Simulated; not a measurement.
## Fe chain started as a zigzag under tension and compression

Aim: how do moment and conductance of the Fe chain started as a zigzag follow its length?

Main program and level: unnamed code; DFT PBE, plane waves, PAW; relaxation of a chain's period, in the first sound run; inputs show where later runs differ.

Most raw output is cut from this account.

### Step 1. Starting point

The cell holds 2 atoms: 2 Fe. Its edges and angles: a = 9.000 Å, b = 7.500 Å, c = 4.429 Å, α = 90.0°, β = 90.0°, γ = 90.0°. Vacuum lies along a and b. The structure's axis is c.

### Step 2. Relaxation of atoms and period

Band widths follow the bond lengths, so the chain is relaxed first. The atoms and the third cell vector are free; the box across stays fixed as vacuum. Moments are seeded so that a magnetic state can form if it lies lower. A Fermi-Dirac smearing is set since the result may be a metal. The pressure printed is a third of the stress's trace over the whole box, vacuum included; only the stress along the axis is relaxed.

File input.yaml:

```yaml
crystal:
  lattice:
    - [9.0, 0.0, 0.0]
    - [0.0, 7.5, 0.0]
    - [0.0, 0.0, 4.4288651258]
  atoms:
    - { symbol: Fe, position: [0.434586962, 0.5, 0.0], spin: 3.0 }
    - { symbol: Fe, position: [0.565413038, 0.5, 0.5], spin: 3.0 }
magnetization:
  spin_polarized: true
kpoints:
  mp_grid: { grid: [1, 1, 19] }
scf:
  occupations: { method: fermi_dirac, width: 0.05 }
hamiltonian:
  xc: pbe
relax:
  cell: { fix: [a, b, alpha, beta, gamma] }
  max_steps: 60
```

Command:

```
$ dft run input.yaml --threads 4 --pin off --max-ram 8192MiB --backend cpu --events-out ev --progress --plain --runs-dir out
```

Run time: 41 s. Hardware: 4 threads of Arm Neoverse V2, shared host; peak memory 0.6 GiB; 2.5 min of CPU time.

Step by step:

```tsv
step	energy less that of the first step (eV)	largest force component (eV/Å)	pressure (GPa)	volume (Å³)
1	0.0000	0.9076	-1.18	298.95
2	-0.3045	0.5078	-0.86	286.15
3	-0.4166	0.5584	0.04	271.76
4	-0.4839	0.4163	-0.15	266.65
5	-0.5966	0.3865	-0.18	251.70
6	-0.7103	0.8539	-0.17	243.24
7	-1.0356	0.6902	-1.54	228.51
8	-1.3787	0.3101	-1.43	213.90
9	-1.7083	0.2197	-1.28	199.16
10	-1.9783	0.0935	-0.78	184.59
11	-2.1057	0.0575	0.01	169.64
12	-2.1055	0.1451	0.11	170.64
13	-2.1063	0.0254	0.00	170.13
14	-2.1065	0.0001	-0.01	170.60
15*	-2.1021	0.0010	-0.01	170.60
```

Relaxation steps marked * repeat the geometry before them on a plane-wave basis chosen anew for their cell, so energy and pressure can jump there. Relaxation step 12 was tried and not accepted.

Forces are held to the 8 operations that the run works with; a distortion that breaks them can't arise in this run.

```tsv
cell as run	before	after	change
c (Å)	4.429	2.527	-42.9 %
```

The atoms that moved most (Å, along periodic axes as changes of fractional coordinates times the final cell, across vacuum about the mean position):

```tsv
atom	dx	dy	dz	length
Fe1	-0.333	0.000	0.000	0.333
Fe2	0.333	0.000	0.000	0.333
```

The relaxed structure:

```
Fe
1.0
     9.00000    0.00000    0.00000
     0.00000    7.50000    0.00000
     0.00000    0.00000    2.52738
Fe
2
Direct
  0.39756 0.50000 0.00000
  0.60244 0.50000 0.50000
```

Numbers from this step:

- energy at zero smearing: -8956.4591 eV
- total moment: 6.322 μB
- absolute moment: 6.576 μB
- cell length along the wire: 2.527 Å

Site moment by atom:

```tsv
atom	site moment (μB)
Fe1	2.79
Fe2	2.79
```

The cell's length comes to 2.527 Å with an absolute moment of 6.58 μB a cell. That is -43 % against the start, more than a small adjustment.

### Step 3. At a strained period, period over the relaxed period 0.88, k-mesh 1×1×36

This step: DFT PBE, plane waves, PAW; relaxation at a fixed period.

The period is set to 0.88 times the relaxed one and the atoms relax within it: the two rows can move towards or away from each other, so bond angles take up part of the strain.

The cell differs from the one that the last finished run ended in (c 2.527 → 2.224 Å).

input.yaml, the sections that differ from step 2:

```yaml
crystal:
  lattice:
    - [9.0, 0.0, 0.0]
    - [0.0, 7.5, 0.0]
    - [0.0, 0.0, 2.2240910896]
  atoms:
    - { symbol: Fe, position: [0.397558147, 0.5, 0.0], spin: 2.79 }
    - { symbol: Fe, position: [0.602441853, 0.5, 0.5], spin: 2.79 }
kpoints:
  mp_grid: { grid: [1, 1, 36] }
relax:
  max_steps: 40
# magnetization, scf, hamiltonian: as in step 2
```

It took 9.8 s on 4 threads; peak memory 0.47 GiB.

Relaxation path:

```tsv
step	energy less that of the first step (eV)	largest force component (eV/Å)
1	0.0000	2.4260
2	-0.1590	1.4039
3	-0.2573	0.0480
4	-0.2573	0.0466
5	-0.2574	0.0016
6	-0.2574	0.0016
```

Forces are held to the 8 operations that the run works with; a distortion that breaks them can't arise in this run.

The atoms that moved most (Å):

```tsv
atom	dx	dy	dz	length
Fe1	-0.115	0.000	0.000	0.115
Fe2	0.115	0.000	0.000	0.115
```

The relaxed structure:

```xyz
2
Lattice="9.0000 0.0000 0.0000 0.0000 7.5000 0.0000 0.0000 0.0000 2.2241" Properties=species:S:1:pos:R:3
Fe    3.4633    3.7500    0.0000
Fe    5.5367    3.7500    1.1120
```

This step gave:

```
energy at zero smearing : -8956.3086 eV
total moment            : 6.098 μB
absolute moment         : 6.271 μB
```

Site moment by atom:

```tsv
atom	site moment (μB)
Fe1	2.69
Fe2	2.69
```

The relaxation ends 129 meV an atom lower, with a largest force component of 0.0016 eV/Å.

### Step 4. The chain at a fixed length, period over the relaxed period 0.88, k-mesh 1×1×36

This step: DFT PBE, plane waves, PAW; channels and complex bands of a perfect chain.

The period is set to 0.88 times the relaxed one: the two rows can move towards or away from each other, so bond angles take up part of the strain.

input.yaml, the sections that differ from step 3:

```yaml
crystal:
  lattice:
    - [9.0, 0.0, 0.0]
    - [0.0, 7.5, 0.0]
    - [0.0, 0.0, 2.2240910896]
  atoms:
    - { symbol: Fe, position: [0.3848163553, 0.5, 0.0], spin: 2.69 }
    - { symbol: Fe, position: [0.6151836447, 0.5, 0.5], spin: 2.69 }
output:
  transmission:
    e_range: [-2, 2]
    de: 0.035
    kmesh: [1, 1]
    reduced_basis: true
    leads: [[0, 0]]
  stress: true
# magnetization, kpoints, scf, hamiltonian: as in step 3
# relax: removed
```

It took 72 s on 4 threads; peak memory 0.77 GiB; 4.2 min of CPU time.

Numbers from this step:

| Property | Result |
| --- | --- |
| channels at the energy nearest the Fermi level, spin up | 2 |
| channels at the energy nearest the Fermi level, spin down | 5 |
| conductance of the lead as this run defines it | 3.496 G₀ |
| band gap | 0 eV |

The open channels of the lead by energy, zero at the Fermi level:

```tsv
energy (eV)	spin up	spin down
-2.000	7	2
-1.895	7	2
-1.790	5	2
-1.685	5	2
-1.615	5	2
-1.510	7	2
-1.405	7	4
-1.300	7	4
-1.195	7	5
-1.090	7	3
-0.985	7	2
-0.915	7	2
-0.810	6	2
-0.705	4	2
-0.600	3	2
-0.495	3	5
-0.390	3	5
-0.285	3	5
-0.215	2	5
-0.110	2	5
-0.005	2	5
0.100	2	5
0.205	2	4
0.310	2	4
0.415	2	6
0.485	2	6
0.590	3	8
0.695	3	7
0.800	3	6
0.905	3	8
1.010	4	8
1.115	4	8
1.185	4	6
1.290	4	6
1.395	4	6
1.500	4	6
1.605	4	6
1.710	4	3
1.815	4	3
1.885	4	3
```

At the computed energy nearest the Fermi level there are 2 spin-up and 5 spin-down channels, and the thermal average gives 3.50 G₀.

### Step 5. Strain along the wire, period over the relaxed period 0.92, k-mesh 1×1×35

This step: DFT PBE, plane waves, PAW; relaxation at a fixed period.

The period is set to 0.92 times the relaxed one and the atoms relax within it: the two rows can move towards or away from each other, so bond angles take up part of the strain.

The cell differs from the one that the last finished run ended in (c 2.224 → 2.325 Å).

input.yaml, the sections that differ from step 4:

```yaml
crystal:
  lattice:
    - [9.0, 0.0, 0.0]
    - [0.0, 7.5, 0.0]
    - [0.0, 0.0, 2.3251861392]
  atoms:
    - { symbol: Fe, position: [0.397558147, 0.5, 0.0], spin: 2.79 }
    - { symbol: Fe, position: [0.602441853, 0.5, 0.5], spin: 2.79 }
kpoints:
  mp_grid: { grid: [1, 1, 35] }
relax:
  max_steps: 40
# magnetization, scf, hamiltonian: as in step 4
# output: removed
```

Elapsed: 11 s, on 4 threads; peak memory 0.48 GiB; 42 s of CPU time.

Relaxation path:

```tsv
step	energy less that of the first step (eV)	largest force component (eV/Å)
1	0.0000	1.4184
2	-0.0698	1.2042
3	-0.0696	0.9474
4	-0.1575	0.0896
5	-0.1580	0.0026
6	-0.1580	0.0027
```

Relaxation step 3 was tried and not accepted.

Forces are held to the 8 operations that the run works with; a distortion that breaks them can't arise in this run.

The atoms that moved most (Å):

```tsv
atom	dx	dy	dz	length
Fe1	-0.098	0.000	0.000	0.098
Fe2	0.098	0.000	0.000	0.098
```

Final coordinates:

```cif
data_structure
_symmetry_space_group_name_H-M 'P 1'
_symmetry_Int_Tables_number 1
_cell_length_a 9.0000
_cell_length_b 7.5000
_cell_length_c 2.3252
_cell_angle_alpha 90.000
_cell_angle_beta 90.000
_cell_angle_gamma 90.000
_cell_volume 156.95
loop_
_atom_site_label
_atom_site_type_symbol
_atom_site_fract_x
_atom_site_fract_y
_atom_site_fract_z
_atom_site_occupancy
Fe1 Fe 0.38663 0.50000 0.00000 1
Fe2 Fe 0.61337 0.50000 0.50000 1
```

The relaxation ends 79 meV an atom lower, with a largest force component of 0.0027 eV/Å.

### Step 6. The chain at a fixed length, period over the relaxed period 0.92, k-mesh 1×1×35

This step: DFT PBE, plane waves, PAW; channels and complex bands of a perfect chain.

The period is set to 0.92 times the relaxed one: the two rows can move towards or away from each other, so bond angles take up part of the strain.

input.yaml, the sections that differ from step 5:

```yaml
crystal:
  lattice:
    - [9.0, 0.0, 0.0]
    - [0.0, 7.5, 0.0]
    - [0.0, 0.0, 2.3251861392]
  atoms:
    - { symbol: Fe, position: [0.3866294098, 0.5, 0.0], spin: 2.78 }
    - { symbol: Fe, position: [0.6133705902, 0.5, 0.5], spin: 2.78 }
output:
  transmission:
    e_range: [-2, 2]
    de: 0.035
    kmesh: [1, 1]
    reduced_basis: true
    leads: [[0, 0]]
  stress: true
# magnetization, kpoints, scf, hamiltonian: as in step 5
# relax: removed
```

Run time: 67 s. Hardware: 4 threads; peak memory 0.75 GiB.

At the computed energy nearest the Fermi level there are 2 spin-up and 5 spin-down channels, and the thermal average gives 3.50 G₀.

### Step 7. At a strained period, period over the relaxed period 0.96, k-mesh 1×1×33

This step: DFT PBE, plane waves, PAW; relaxation at a fixed period.

The period is set to 0.96 times the relaxed one and the atoms relax within it: the two rows can move towards or away from each other, so bond angles take up part of the strain.

The cell differs from the one that the last finished run ended in (c 2.325 → 2.426 Å).

input.yaml, the sections that differ from step 6:

```yaml
crystal:
  lattice:
    - [9.0, 0.0, 0.0]
    - [0.0, 7.5, 0.0]
    - [0.0, 0.0, 2.4262811887]
  atoms:
    - { symbol: Fe, position: [0.397558147, 0.5, 0.0], spin: 2.79 }
    - { symbol: Fe, position: [0.602441853, 0.5, 0.5], spin: 2.79 }
kpoints:
  mp_grid: { grid: [1, 1, 33] }
relax:
  max_steps: 40
# magnetization, scf, hamiltonian: as in step 6
# output: removed
```

Run time: 9.2 s. Hardware: 4 threads; peak memory 0.49 GiB.

Step by step:

```tsv
step	energy less that of the first step (eV)	largest force component (eV/Å)
1	0.0000	0.4739
2	-0.0073	0.3006
3	-0.0129	0.0477
4	-0.0131	0.0017
5	-0.0131	0.0017
```

The run keeps the 8 symmetry operations that it works with, so distortions that break them were not tested.

The atoms that moved most (Å):

```tsv
atom	dx	dy	dz	length
Fe1	-0.030	0.000	0.000	0.030
Fe2	0.030	0.000	0.000	0.030
```

The relaxed structure:

```
Fe
1.0
     9.00000    0.00000    0.00000
     0.00000    7.50000    0.00000
     0.00000    0.00000    2.42628
Fe
2
Direct
  0.39419 0.50000 0.00000
  0.60581 0.50000 0.50000
```

The relaxation ends 6.6 meV an atom lower, with a largest force component of 0.0017 eV/Å.

### Step 8. At a set period, period over the relaxed period 0.96, k-mesh 1×1×33

This step: DFT PBE, plane waves, PAW; channels and complex bands of a perfect chain.

The period is set to 0.96 times the relaxed one: the two rows can move towards or away from each other, so bond angles take up part of the strain.

input.yaml, the sections that differ from step 7:

```yaml
crystal:
  lattice:
    - [9.0, 0.0, 0.0]
    - [0.0, 7.5, 0.0]
    - [0.0, 0.0, 2.4262811887]
  atoms:
    - { symbol: Fe, position: [0.3941900722, 0.5, 0.0], spin: 2.81 }
    - { symbol: Fe, position: [0.6058099278, 0.5, 0.5], spin: 2.81 }
output:
  transmission:
    e_range: [-2, 2]
    de: 0.035
    kmesh: [1, 1]
    reduced_basis: true
    leads: [[0, 0]]
  stress: true
# magnetization, kpoints, scf, hamiltonian: as in step 7
# relax: removed
```

Run time: 60 s. Hardware: 4 threads; peak memory 0.73 GiB; 3.4 min of CPU time.

At the computed energy nearest the Fermi level there are 2 spin-up and 4 spin-down channels, and the thermal average gives 3.00 G₀.

### Step 9. At a strained period, period over the relaxed period 1, k-mesh 1×1×32

This step: DFT PBE, plane waves, PAW; relaxation at a fixed period.

The period is set to 1.0 times the relaxed one and the atoms relax within it, as the point of reference.

input.yaml, the sections that differ from step 8:

```yaml
crystal:
  lattice:
    - [9.0, 0.0, 0.0]
    - [0.0, 7.5, 0.0]
    - [0.0, 0.0, 2.5273762382]
  atoms:
    - { symbol: Fe, position: [0.397558147, 0.5, 0.0], spin: 2.79 }
    - { symbol: Fe, position: [0.602441853, 0.5, 0.5], spin: 2.79 }
kpoints:
  mp_grid: { grid: [1, 1, 32] }
relax:
  max_steps: 40
# magnetization, scf, hamiltonian: as in step 8
# output: removed
```

It took 5.5 s on 4 threads; peak memory 0.49 GiB.

No atom moved by 0.005 Å in the relaxation.

### Step 10. At a set period, period over the relaxed period 1, k-mesh 1×1×32

This step: DFT PBE, plane waves, PAW; channels and complex bands of a perfect chain.

The period is set to 1.0 times the relaxed one, as the point of reference.

input.yaml, the sections that differ from step 9:

```yaml
crystal:
  lattice:
    - [9.0, 0.0, 0.0]
    - [0.0, 7.5, 0.0]
    - [0.0, 0.0, 2.5273762382]
  atoms:
    - { symbol: Fe, position: [0.397411048, 0.5, 0.0], spin: 2.8 }
    - { symbol: Fe, position: [0.602588952, 0.5, 0.5], spin: 2.8 }
output:
  transmission:
    e_range: [-2, 2]
    de: 0.035
    kmesh: [1, 1]
    reduced_basis: true
    leads: [[0, 0]]
  stress: true
# magnetization, kpoints, scf, hamiltonian: as in step 9
# relax: removed
```

Elapsed: 73 s, on 4 threads; peak memory 0.84 GiB.

At the computed energy nearest the Fermi level there are 2 spin-up and 3 spin-down channels, and the thermal average gives 2.51 G₀.

### Step 11. Strain along the wire, period over the relaxed period 1.04, k-mesh 1×1×31

This step: DFT PBE, plane waves, PAW; relaxation at a fixed period.

The period is set to 1.04 times the relaxed one and the atoms relax within it: the two rows can move towards or away from each other, so bond angles take up part of the strain.

The cell differs from the one that the last finished run ended in (c 2.527 → 2.628 Å).

input.yaml, the sections that differ from step 10:

```yaml
crystal:
  lattice:
    - [9.0, 0.0, 0.0]
    - [0.0, 7.5, 0.0]
    - [0.0, 0.0, 2.6284712877]
  atoms:
    - { symbol: Fe, position: [0.397558147, 0.5, 0.0], spin: 2.79 }
    - { symbol: Fe, position: [0.602441853, 0.5, 0.5], spin: 2.79 }
kpoints:
  mp_grid: { grid: [1, 1, 31] }
relax:
  max_steps: 40
# magnetization, scf, hamiltonian: as in step 10
# output: removed
```

Elapsed: 6.4 s, on 4 threads; peak memory 0.49 GiB.

The relaxation ends 2.2 meV an atom lower, with a largest force component of 0.0058 eV/Å.

### Step 12. The chain at a fixed length, period over the relaxed period 1.04, k-mesh 1×1×31

This step: DFT PBE, plane waves, PAW; channels and complex bands of a perfect chain.

The period is set to 1.04 times the relaxed one: the two rows can move towards or away from each other, so bond angles take up part of the strain.

input.yaml, the sections that differ from step 11:

```yaml
crystal:
  lattice:
    - [9.0, 0.0, 0.0]
    - [0.0, 7.5, 0.0]
    - [0.0, 0.0, 2.6284712877]
  atoms:
    - { symbol: Fe, position: [0.3991887148, 0.5, 0.0], spin: 2.82 }
    - { symbol: Fe, position: [0.6008112852, 0.5, 0.5], spin: 2.82 }
output:
  transmission:
    e_range: [-2, 2]
    de: 0.035
    kmesh: [1, 1]
    reduced_basis: true
    leads: [[0, 0]]
  stress: true
# magnetization, kpoints, scf, hamiltonian: as in step 11
# relax: removed
```

Run time: 70 s. Hardware: 4 threads; peak memory 0.83 GiB.

At the computed energy nearest the Fermi level there are 2 spin-up and 3 spin-down channels, and the thermal average gives 2.50 G₀. The change of length costs 0.032 eV a cell and leaves an absolute moment of 6.69 μB a cell.

### Step 13. At a strained period, period over the relaxed period 1.08, k-mesh 1×1×30

This step: DFT PBE, plane waves, PAW; relaxation at a fixed period.

The period is set to 1.08 times the relaxed one and the atoms relax within it: the two rows can move towards or away from each other, so bond angles take up part of the strain.

The cell differs from the one that the last finished run ended in (c 2.628 → 2.730 Å).

input.yaml, the sections that differ from step 12:

```yaml
crystal:
  lattice:
    - [9.0, 0.0, 0.0]
    - [0.0, 7.5, 0.0]
    - [0.0, 0.0, 2.7295663373]
  atoms:
    - { symbol: Fe, position: [0.397558147, 0.5, 0.0], spin: 2.79 }
    - { symbol: Fe, position: [0.602441853, 0.5, 0.5], spin: 2.79 }
kpoints:
  mp_grid: { grid: [1, 1, 30] }
relax:
  max_steps: 40
# magnetization, scf, hamiltonian: as in step 12
# output: removed
```

It took 7.1 s on 4 threads; peak memory 0.5 GiB; 27 s of CPU time.

The relaxation ends 8.3 meV an atom lower, with a largest force component of 0.0018 eV/Å.

### Step 14. The chain at a fixed length, period over the relaxed period 1.08, k-mesh 1×1×30

This step: DFT PBE, plane waves, PAW; channels and complex bands of a perfect chain.

The period is set to 1.08 times the relaxed one: the two rows can move towards or away from each other, so bond angles take up part of the strain.

input.yaml, the sections that differ from step 13:

```yaml
crystal:
  lattice:
    - [9.0, 0.0, 0.0]
    - [0.0, 7.5, 0.0]
    - [0.0, 0.0, 2.7295663373]
  atoms:
    - { symbol: Fe, position: [0.4007270752, 0.5, 0.0], spin: 2.85 }
    - { symbol: Fe, position: [0.5992729248, 0.5, 0.5], spin: 2.85 }
output:
  transmission:
    e_range: [-2, 2]
    de: 0.035
    kmesh: [1, 1]
    reduced_basis: true
    leads: [[0, 0]]
  stress: true
# magnetization, kpoints, scf, hamiltonian: as in step 13
# relax: removed
```

The job ended after 66 s (4 threads; peak memory 0.81 GiB).

At the computed energy nearest the Fermi level there are 2 spin-up and 3 spin-down channels, and the thermal average gives 2.50 G₀. The change of length costs 0.115 eV a cell and leaves an absolute moment of 6.75 μB a cell.

### Step 15. Strain along the wire, period over the relaxed period 1.13, k-mesh 1×1×29

This step: DFT PBE, plane waves, PAW; relaxation at a fixed period.

The period is set to 1.13 times the relaxed one and the atoms relax within it: the two rows can move towards or away from each other, so bond angles take up part of the strain.

The cell differs from the one that the last finished run ended in (c 2.730 → 2.856 Å).

input.yaml, the sections that differ from step 14:

```yaml
crystal:
  lattice:
    - [9.0, 0.0, 0.0]
    - [0.0, 7.5, 0.0]
    - [0.0, 0.0, 2.8559351492]
  atoms:
    - { symbol: Fe, position: [0.397558147, 0.5, 0.0], spin: 2.79 }
    - { symbol: Fe, position: [0.602441853, 0.5, 0.5], spin: 2.79 }
kpoints:
  mp_grid: { grid: [1, 1, 29] }
relax:
  max_steps: 40
# magnetization, scf, hamiltonian: as in step 14
# output: removed
```

Run time: 8.5 s. Hardware: 4 threads; peak memory 0.51 GiB; 32 s of CPU time.

The relaxation ends 20 meV an atom lower, with a largest force component of 1.9e-4 eV/Å.

[end of part 1 of 2]

[Logs are printed without paths, hosts, clocks, repeated set-up lines and the standing remarks that a program may print on its own settings, such as how far it seeks lower states.]

[Hosts, paths, dates, database ids (printed as entryN), source tags and the programs' standing remarks are cut or masked in the printed files.]
